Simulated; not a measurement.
# A AlN/MgO heterostructure: alignment and tunnelling, part 2 of 3

Aim: the band alignment of AlN/MgO and what a thin layer of the second crystal passes. The lead is AlN rock salt(001) and the layer set into it MgO rock salt(001), on a common net of side 2.942 Å (+2.2 % and -2.1 % against typed lattice constants near PBE's). Layer spacings come from each crystal relaxed along the normal on that net, and the joins take the mean spacing. The first steps treat the bulk crystals alone. r2SCAN has lattice constants of its own, so the true strain differs.

r2SCAN DFT, plane waves, PAW files (the session's first sound run).

So far, slowest decay in the lead, at its filling level (Å⁻¹): step 6 (transmission through the layer, stack AlN 9 / MgO 1 …) 0.374.

**8. T(E) of the stack, stack AlN 9 / MgO 4, barrier thickness 8.39 Å**

System of this step: AlN (9) / MgO (4). The cell holds 26 atoms: 9 N, 9 Al, 4 O and 4 Mg. Cell: a = 2.942 Å, b = 2.942 Å, c = 26.326 Å, α = 86.8°, β = 86.8°, γ = 90.0°. Regions: 0: AlN, 18 atoms (9 N and 9 Al); 1: MgO, 8 atoms (4 O and 4 Mg). The structure's axis is c.

The input, input.yaml:

```yaml
crystal:
  lattice:
    - [2.942, 0.0, 0.0]
    - [0.0, 2.942, 0.0]
    - [1.471, 1.471, 26.2434137216]
  atoms:
    - { symbol: "N", position: [0.0, 0.0, 0.0] }
    - { symbol: Al, position: [0.5, 0.5, 0.0] }
    - { symbol: "N", position: [0.4623636, 0.4623636, 0.0752728] }
    - { symbol: Al, position: [-0.0376364, -0.0376364, 0.0752728] }
    - { symbol: "N", position: [-0.0752728, -0.0752728, 0.1505456] }
    - { symbol: Al, position: [0.4247272, 0.4247272, 0.1505456] }
    - { symbol: "N", position: [0.3870908, 0.3870908, 0.2258184] }
    - { symbol: Al, position: [-0.1129092, -0.1129092, 0.2258184] }
    - { symbol: "N", position: [-0.1505456, -0.1505456, 0.3010911999] }
    - { symbol: Al, position: [0.3494544, 0.3494544, 0.3010911999] }
    - { symbol: "N", position: [0.311818, 0.311818, 0.3763639999] }
    - { symbol: Al, position: [-0.188182, -0.188182, 0.3763639999] }
    - { symbol: "N", position: [-0.2258184, -0.2258184, 0.4516367999] }
    - { symbol: Al, position: [0.2741816, 0.2741816, 0.4516367999] }
    - { symbol: "N", position: [0.2365452, 0.2365452, 0.5269095999] }
    - { symbol: Al, position: [-0.2634548, -0.2634548, 0.5269095999] }
    - { symbol: "N", position: [-0.3010911999, -0.3010911999, 0.6021823999] }
    - { symbol: Al, position: [0.1989088001, 0.1989088001, 0.6021823999] }
    - { symbol: O, position: [0.15993155, 0.15993155, 0.6801368999] }
    - { symbol: Mg, position: [-0.34006845, -0.34006845, 0.6801368999] }
    - { symbol: O, position: [-0.38038655, -0.38038655, 0.7607730999] }
    - { symbol: Mg, position: [0.11961345, 0.11961345, 0.7607730999] }
    - { symbol: O, position: [0.07929535, 0.07929535, 0.8414093] }
    - { symbol: Mg, position: [-0.42070465, -0.42070465, 0.8414093] }
    - { symbol: O, position: [-0.46102275, -0.46102275, 0.9220455] }
    - { symbol: Mg, position: [0.03897725, 0.03897725, 0.9220455] }
kpoints:
  mp_grid: { grid: [8, 8, 1] }
scf:
  occupations: { method: fixed }
  max_iter: 120
hamiltonian:
  xc: r2scan
output:
  eigenvalues: true
  transmission:
    leads: [[8, 10]]
    kpoints: [[0.0, 0.0]]
    e_range: [-1.5, 6.8]
    de: 0.1
  write_potential: true
  write_density: true
  volumetric_format: npy
```

Command:

```console
$ dft run input.yaml --threads 4 --pin off --max-ram 8192MiB --backend cpu --events-out ev --progress --plain --runs-dir out
```

It took 18 s on 4 threads of Arm Neoverse V2, shared host; peak memory 1.5 GiB.

One spin. Transmission, mean over the listed wavevectors against energy, zero at the highest filled level on the SCF mesh:

| energy (eV) | transmission, mean over the listed wavevectors |
| --- | --- |
| -1.500 | 0.0254 |
| -1.000 | 0.0111 |
| -0.500 | 0.00237 |
| 0.000 | 5.4e-7 |
| 0.500 | 0 |
| 1.000 | 0 |
| 1.500 | 0 |
| 2.000 | 0 |
| 2.500 | 0 |
| 3.000 | 0 |
| 3.500 | 0 |
| 4.000 | 0 |
| 4.500 | 0 |
| 5.000 | 0.00635 |
| 5.200 | 0.264 |
| 5.500 | 0.0428 |
| 6.000 | 0.999 |
| 6.500 | 0.978 |

At the listed wavevectors the lead's channels close after +0.00 eV and open again at +4.90 eV (grid energies). At +5.10 eV, 0.2 eV over the upper of these grid energies, the mean transmission is 0.11, and at -0.20 eV it is 1.8e-6. In the worse lead the potential repeats within 0.1 meV, which the program lets pass.

**9. Transmission through the layer, stack AlN 9 / MgO 5, barrier thickness 10.51 Å**

System of this step: AlN (9) / MgO (5). The cell holds 28 atoms: 9 N, 9 Al, 5 O and 5 Mg. Its edges and angles: a = 2.942 Å, b = 2.942 Å, c = 28.360 Å, α = 90.0°, β = 90.0°, γ = 90.0°. Regions: 0: AlN, 18 atoms (9 N and 9 Al); 1: MgO, 10 atoms (5 O and 5 Mg). The structure's axis is c.

The input, input.yaml:

```yaml
crystal:
  lattice:
    - [2.942, 0.0, 0.0]
    - [0.0, 2.942, 0.0]
    - [0.0, 0.0, 28.35958288]
  atoms:
    - { symbol: "N", position: [0.0, 0.0, 0.0] }
    - { symbol: Al, position: [0.5, 0.5, 0.0] }
    - { symbol: "N", position: [0.5, 0.5, 0.0696560045] }
    - { symbol: Al, position: [0.0, 0.0, 0.0696560045] }
    - { symbol: "N", position: [0.0, 0.0, 0.139312009] }
    - { symbol: Al, position: [0.5, 0.5, 0.139312009] }
    - { symbol: "N", position: [0.5, 0.5, 0.2089680134] }
    - { symbol: Al, position: [0.0, 0.0, 0.2089680134] }
    - { symbol: "N", position: [0.0, 0.0, 0.2786240179] }
    - { symbol: Al, position: [0.5, 0.5, 0.2786240179] }
    - { symbol: "N", position: [0.5, 0.5, 0.3482800224] }
    - { symbol: Al, position: [0.0, 0.0, 0.3482800224] }
    - { symbol: "N", position: [0.0, 0.0, 0.4179360269] }
    - { symbol: Al, position: [0.5, 0.5, 0.4179360269] }
    - { symbol: "N", position: [0.5, 0.5, 0.4875920313] }
    - { symbol: Al, position: [0.0, 0.0, 0.4875920313] }
    - { symbol: "N", position: [0.0, 0.0, 0.5572480358] }
    - { symbol: Al, position: [0.5, 0.5, 0.5572480358] }
    - { symbol: O, position: [0.5, 0.5, 0.629385634] }
    - { symbol: Mg, position: [0.0, 0.0, 0.629385634] }
    - { symbol: O, position: [0.0, 0.0, 0.704004826] }
    - { symbol: Mg, position: [0.5, 0.5, 0.704004826] }
    - { symbol: O, position: [0.5, 0.5, 0.7786240179] }
    - { symbol: Mg, position: [0.0, 0.0, 0.7786240179] }
    - { symbol: O, position: [0.0, 0.0, 0.8532432098] }
    - { symbol: Mg, position: [0.5, 0.5, 0.8532432098] }
    - { symbol: O, position: [0.5, 0.5, 0.9278624018] }
    - { symbol: Mg, position: [0.0, 0.0, 0.9278624018] }
kpoints:
  mp_grid: { grid: [8, 8, 1] }
scf:
  occupations: { method: fixed }
  max_iter: 120
hamiltonian:
  xc: r2scan
output:
  eigenvalues: true
  transmission:
    leads: [[8, 10]]
    kpoints: [[0.0, 0.0]]
    e_range: [-1.5, 6.8]
    de: 0.1
  write_potential: true
  write_density: true
  volumetric_format: npy
```

Run time: 15 s. Hardware: 4 threads; peak memory 1.6 GiB; 61 s of CPU time.

At the listed wavevectors the lead's channels close after +0.00 eV and open again at +4.90 eV (grid energies). At +5.10 eV, 0.2 eV over the upper of these grid energies, the mean transmission is 0.0036, and at -0.20 eV it is 4.6e-8. In the worse lead the potential repeats within 0.1 meV, which the program lets pass.

**10. Transmission through the layer, stack AlN 9 / MgO 7, barrier thickness 14.74 Å**

System of this step: AlN (9) / MgO (7). The cell holds 32 atoms: 9 N, 9 Al, 7 O and 7 Mg. Cell: a = 2.942 Å, b = 2.942 Å, c = 32.592 Å, α = 90.0°, β = 90.0°, γ = 90.0°. Regions: 0: AlN, 18 atoms (9 N and 9 Al); 1: MgO, 14 atoms (7 O and 7 Mg). The structure's axis is c.

The input, input.yaml:

```yaml
crystal:
  lattice:
    - [2.942, 0.0, 0.0]
    - [0.0, 2.942, 0.0]
    - [0.0, 0.0, 32.5919211966]
  atoms:
    - { symbol: "N", position: [0.0, 0.0, 0.0] }
    - { symbol: Al, position: [0.5, 0.5, 0.0] }
    - { symbol: "N", position: [0.5, 0.5, 0.0606105795] }
    - { symbol: Al, position: [0.0, 0.0, 0.0606105795] }
    - { symbol: "N", position: [0.0, 0.0, 0.1212211591] }
    - { symbol: Al, position: [0.5, 0.5, 0.1212211591] }
    - { symbol: "N", position: [0.5, 0.5, 0.1818317386] }
    - { symbol: Al, position: [0.0, 0.0, 0.1818317386] }
    - { symbol: "N", position: [0.0, 0.0, 0.2424423182] }
    - { symbol: Al, position: [0.5, 0.5, 0.2424423182] }
    - { symbol: "N", position: [0.5, 0.5, 0.3030528977] }
    - { symbol: Al, position: [0.0, 0.0, 0.3030528977] }
    - { symbol: "N", position: [0.0, 0.0, 0.3636634772] }
    - { symbol: Al, position: [0.5, 0.5, 0.3636634772] }
    - { symbol: "N", position: [0.5, 0.5, 0.4242740568] }
    - { symbol: Al, position: [0.0, 0.0, 0.4242740568] }
    - { symbol: "N", position: [0.0, 0.0, 0.4848846363] }
    - { symbol: Al, position: [0.5, 0.5, 0.4848846363] }
    - { symbol: O, position: [0.5, 0.5, 0.5476545535] }
    - { symbol: Mg, position: [0.0, 0.0, 0.5476545535] }
    - { symbol: O, position: [0.0, 0.0, 0.6125838084] }
    - { symbol: Mg, position: [0.5, 0.5, 0.6125838084] }
    - { symbol: O, position: [0.5, 0.5, 0.6775130633] }
    - { symbol: Mg, position: [0.0, 0.0, 0.6775130633] }
    - { symbol: O, position: [0.0, 0.0, 0.7424423182] }
    - { symbol: Mg, position: [0.5, 0.5, 0.7424423182] }
    - { symbol: O, position: [0.5, 0.5, 0.807371573] }
    - { symbol: Mg, position: [0.0, 0.0, 0.807371573] }
    - { symbol: O, position: [0.0, 0.0, 0.8723008279] }
    - { symbol: Mg, position: [0.5, 0.5, 0.8723008279] }
    - { symbol: O, position: [0.5, 0.5, 0.9372300828] }
    - { symbol: Mg, position: [0.0, 0.0, 0.9372300828] }
kpoints:
  mp_grid: { grid: [8, 8, 1] }
scf:
  occupations: { method: fixed }
  max_iter: 120
hamiltonian:
  xc: r2scan
output:
  eigenvalues: true
  dos: { projected: true, e_range: [-5, 7], de: 0.05 }
  transmission:
    leads: [[8, 10]]
    kpoints: [[0.0, 0.0]]
    e_range: [-1.5, 6.8]
    de: 0.1
  write_potential: true
  write_density: true
  volumetric_format: npy
checkpoint:
  write: b7.run
  compress: false
  write_wavefunctions: false
```

Run time: 20 s. Hardware: 4 threads; peak memory 1.9 GiB.

One spin. The transmission, mean over the listed wavevectors by energy, zero at the highest filled level on the SCF mesh:

| energy (eV) | transmission, mean over the listed wavevectors |
| --- | --- |
| -1.5000 | 5.0e-4 |
| -1.3000 | 3.0e-4 |
| -1.0000 | 1.4e-4 |
| -0.8000 | 7.8e-5 |
| -0.5000 | 2.3e-5 |
| -0.3000 | 4.7e-11 |
| 0.0000 | 7.2e-12 |
| 0.2000 | 0 |
| 0.5000 | 0 |
| 0.7000 | 0 |
| 1.0000 | 0 |
| 1.2000 | 0 |
| 1.5000 | 0 |
| 1.7000 | 0 |
| 2.0000 | 0 |
| 2.2000 | 0 |
| 2.5000 | 0 |
| 2.7000 | 0 |
| 3.0000 | 0 |
| 3.2000 | 0 |
| 3.5000 | 0 |
| 3.7000 | 0 |
| 4.0000 | 0 |
| 4.2000 | 0 |
| 4.5000 | 0 |
| 4.7000 | 0 |
| 5.0000 | 0.00553 |
| 5.1000 | 0.451 |
| 5.2000 | 0.0509 |
| 5.5000 | 0.0306 |
| 5.7000 | 0.161 |
| 5.8000 | 0.797 |
| 6.0000 | 0.764 |
| 6.2000 | 0.937 |
| 6.4000 | 1.000 |
| 6.5000 | 0.985 |
| 6.7000 | 0.931 |

At the listed wavevectors the lead's channels close after +0.00 eV and open again at +4.90 eV (grid energies). At +5.10 eV, 0.2 eV over the upper of these grid energies, the mean transmission is 0.45, and at -0.20 eV it is 3.0e-11. In the worse lead the potential repeats within 0.1 meV, which the program lets pass.

**11. Comparing the runs**

Times are for 4 threads of Arm Neoverse V2, shared host. The series side by side:

| no. | barrier thickness (Å) | potential step in the lower lead (meV) | time | memory (GiB) |
| --- | --- | --- | --- | --- |
| 1 | 2.05 | 0.1 | 7.4 s | 1.0 |
| 2 | 4.16 | 0.1 | 12 s | 1.2 |
| 3 | 8.39 | 0.1 | 18 s | 1.5 |
| 4 | 10.51 | 0.1 | 15 s | 1.6 |
| 5 | 14.74 | 0.1 | 20 s | 1.9 |

The runs together. Table of transmission, mean over the listed wavevectors by energy, zero at the highest filled level on the SCF mesh:

| energy (eV) | 2.05 | 4.16 | 8.39 | 10.51 | 14.74 |
| --- | --- | --- | --- | --- | --- |
| -1.500 | 1.07 | 0.316 | 0.0254 | 0.00687 | 5.0e-4 |
| -1.000 | 0.918 | 0.203 | 0.0111 | 0.00258 | 1.4e-4 |
| -0.500 | 0.495 | 0.0603 | 0.00237 | 5.0e-4 | 2.3e-5 |
| 0.000 | 0.0383 | 9.6e-4 | 5.4e-7 | 1.3e-8 | 7.2e-12 |
| 0.500 | 0 | 0 | 0 | 0 | 0 |
| 1.000 | 0 | 0 | 0 | 0 | 0 |
| 1.500 | 0 | 0 | 0 | 0 | 0 |
| 2.000 | 0 | 0 | 0 | 0 | 0 |
| 2.500 | 0 | 0 | 0 | 0 | 0 |
| 3.000 | 0 | 0 | 0 | 0 | 0 |
| 3.500 | 0 | 0 | 0 | 0 | 0 |
| 4.000 | 0 | 0 | 0 | 0 | 0 |
| 4.500 | 0 | 0 | 0 | 0 | 0 |
| 5.000 | 0.630 | 0.00516 | 0.00635 | 0.00241 | 0.00553 |
| 5.100 | 0.874 | 0.00978 | 0.110 | 0.00361 | 0.451 |
| 5.200 | 0.359 | 0.0162 | 0.264 | 0.00566 | 0.0509 |
| 5.500 | 0.0396 | 0.0666 | 0.0428 | 0.0457 | 0.0306 |
| 5.700 | 0.0115 | 0.229 | 0.0806 | 0.747 | 0.161 |
| 6.000 | 0.950 | 0.940 | 0.999 | 0.719 | 0.764 |
| 6.400 | 1.48 | 1.02 | 0.968 | 0.999 | 1.000 |
| 6.500 | 1.51 | 1.04 | 0.978 | 0.984 | 0.985 |

**12. Band offsets**

This step: Band offsets by the line-up of averaged potentials, r2SCAN DFT, plane waves, PAW files.

The middles of both crystals in the thickest stack are taken as bulk-like. The averaged potential there ties each bulk run's band edges to one scale.

The input, align.yaml:

```yaml
offset:
  left: { bulk: { run: AlN.run }, window: [6.455, 10.406], period: 1.9754 }
  right: { bulk: { run: MgO.run }, window: [22.575, 26.808], period: 2.1162 }
  interface: { run: b7.run, axis: 3 }
```

Command:

```console
$ dft align-bands align.yaml -- --threads 4 --pin off
```

It took 0.07 s on 4 threads.

Numbers from this step:

| Property | Result |
| --- | --- |
| valence-band offset | -2.802 eV |
| conduction-band offset | -1.759 eV |
| line-up of the mean potentials | -1.163 eV |
| climb of the potential across the left window | 3.43e-5 eV |
| climb of the potential across the right window | -5.35e-4 eV |

The valence offset is -2.80 eV. Inside the windows the averaged potential varies by 6.0e-4 eV at most, within the program's limit of 0.03 eV. By hand: the valence edge lies +6.584 eV from the mean potential in the first crystal and +4.945 eV in the second, and the means differ by -1.163 eV across the join, so the offset is (+4.945) − (+6.584) + (-1.163) = -2.802 eV.

**13. The alignment as a diagram**

This step: Band alignment, r2SCAN DFT, plane waves, PAW files.

No new run: the edges on one scale.

Band alignment, in eV, zero at the valence edge of the left side:

|  | conduction bottom | valence top |
| --- | --- | --- |
| AlN (r2SCAN) | 4.76 | 0.00 |
| MgO (r2SCAN) | 3.00 | -2.80 |

**14. Relaxation**

This step: r2SCAN DFT, plane waves, PAW files.

System of this step: AlN (9) / MgO (2). The cell holds 22 atoms: 9 N, 9 Al, 2 O and 2 Mg. Its edges and angles: a = 2.942 Å, b = 2.942 Å, c = 22.109 Å, α = 86.2°, β = 86.2°, γ = 90.0°. Regions: 0: AlN, 18 atoms (9 N and 9 Al); 1: MgO, 4 atoms (2 O and 2 Mg). The structure's axis is c.

The stack is relaxed at a fixed cell, since the spacings at the joins were only estimated. The total length stays as laid. The atoms in the middle of the lead are held.

The input, input.yaml:

```yaml
crystal:
  lattice:
    - [2.942, 0.0, 0.0]
    - [0.0, 2.942, 0.0]
    - [1.471, 1.471, 22.011075405]
  atoms:
    - { symbol: "N", position: [0.0, 0.0, 0.0] }
    - { symbol: Al, position: [0.5, 0.5, 0.0] }
    - { symbol: "N", position: [0.4551267897, 0.4551267897, 0.0897464206] }
    - { symbol: Al, position: [-0.0448732103, -0.0448732103, 0.0897464206] }
    - { symbol: "N", position: [-0.0897464206, -0.0897464206, 0.1794928413] }
    - { symbol: Al, position: [0.4102535794, 0.4102535794, 0.1794928413] }
    - { symbol: "N", position: [0.365380369, 0.365380369, 0.2692392619] }
    - { symbol: Al, position: [-0.134619631, -0.134619631, 0.2692392619] }
    - { symbol: "N", position: [-0.1794928413, -0.1794928413, 0.3589856826] }
    - { symbol: Al, position: [0.3205071587, 0.3205071587, 0.3589856826] }
    - { symbol: "N", position: [0.2756339484, 0.2756339484, 0.4487321032] }
    - { symbol: Al, position: [-0.2243660516, -0.2243660516, 0.4487321032] }
    - { symbol: "N", position: [-0.2692392619, -0.2692392619, 0.5384785238] }
    - { symbol: Al, position: [0.2307607381, 0.2307607381, 0.5384785238] }
    - { symbol: "N", position: [0.1858875278, 0.1858875278, 0.6282249445] }
    - { symbol: Al, position: [-0.3141124722, -0.3141124722, 0.6282249445] }
    - { symbol: "N", position: [-0.3589856826, -0.3589856826, 0.7179713651] }
    - { symbol: Al, position: [0.1410143174, 0.1410143174, 0.7179713651] }
    - { symbol: O, position: [0.0945424355, 0.0945424355, 0.810915129] }
    - { symbol: Mg, position: [-0.4054575645, -0.4054575645, 0.810915129] }
    - { symbol: O, position: [-0.4535281181, -0.4535281181, 0.9070562361] }
    - { symbol: Mg, position: [0.0464718819, 0.0464718819, 0.9070562361] }
kpoints:
  mp_grid: { grid: [8, 8, 1] }
scf:
  occupations: { method: fixed }
  max_iter: 120
hamiltonian:
  xc: r2scan
output:
  eigenvalues: false
  forces: true
relax:
  f_tol: 0.03
  max_steps: 40
  constraints: [{ sites: [2, 3, 4, 5, 6, 7, 8, 9, 10, 11, 12, 13, 14, 15] }]
```

Command:

```console
$ dft run input.yaml --threads 4 --pin off --max-ram 8192MiB --backend cpu --events-out ev --progress --plain --runs-dir out
```

The job ended after 24 s (4 threads; peak memory 1.2 GiB).

Step by step:

| step | energy less that of the first step (eV) | largest force component (eV/Å) |
| --- | --- | --- |
| 1 | 0.0000 | 0.2450 |
| 2 | -0.0034 | 0.1080 |
| 3 | -0.0050 | 0.0536 |
| 4 | -0.0052 | 0.0097 |

The atoms that moved most (Å):

| atom | dx | dy | dz | length |
| --- | --- | --- | --- | --- |
| Al2 | 0.000 | 0.000 | 0.012 | 0.012 |
| Al18 | 0.000 | 0.000 | -0.012 | 0.012 |
| Mg20 | 0.000 | 0.000 | 0.010 | 0.010 |
| Mg22 | 0.000 | 0.000 | -0.010 | 0.010 |
| N1 | 0.000 | 0.000 | 0.008 | 0.008 |
| N17 | 0.000 | 0.000 | -0.008 | 0.008 |

Final coordinates:

```cif
data_structure
_symmetry_space_group_name_H-M 'P 1'
_symmetry_Int_Tables_number 1
_cell_length_a 2.9420
_cell_length_b 2.9420
_cell_length_c 22.1092
_cell_angle_alpha 86.185
_cell_angle_beta 86.185
_cell_angle_gamma 90.000
_cell_volume 190.51
loop_
_atom_site_label
_atom_site_type_symbol
_atom_site_fract_x
_atom_site_fract_y
_atom_site_fract_z
_atom_site_occupancy
N1 N 0.99983 0.99983 0.00034 1
Al2 Al 0.49974 0.49974 0.00052 1
N3 N 0.45513 0.45513 0.08975 1
Al4 Al 0.95513 0.95513 0.08975 1
N5 N 0.91025 0.91025 0.17949 1
Al6 Al 0.41025 0.41025 0.17949 1
N7 N 0.36538 0.36538 0.26924 1
Al8 Al 0.86538 0.86538 0.26924 1
N9 N 0.82051 0.82051 0.35899 1
Al10 Al 0.32051 0.32051 0.35899 1
N11 N 0.27563 0.27563 0.44873 1
Al12 Al 0.77563 0.77563 0.44873 1
N13 N 0.73076 0.73076 0.53848 1
Al14 Al 0.23076 0.23076 0.53848 1
N15 N 0.18589 0.18589 0.62822 1
Al16 Al 0.68589 0.68589 0.62822 1
N17 N 0.64119 0.64119 0.71763 1
Al18 Al 0.14128 0.14128 0.71745 1
O19 O 0.09459 0.09459 0.81083 1
Mg20 Mg 0.59432 0.59432 0.81135 1
O21 O 0.54643 0.54643 0.90714 1
Mg22 Mg 0.04669 0.04669 0.90662 1
```

This step gave:

```
free energy  : -13349.2526 eV
Fermi energy : 10.60 eV
```

The largest force component on a free atom ends at 0.0097 eV/Å.

[end of part 2 of 3]

[Logs are printed without paths, hosts, clocks, repeated set-up lines and the standing remarks that a program may print on its own settings, such as how far it seeks lower states.]

[Hosts, paths, dates, database ids (printed as entryN), source tags and the programs' standing remarks are cut or masked in the printed files.]
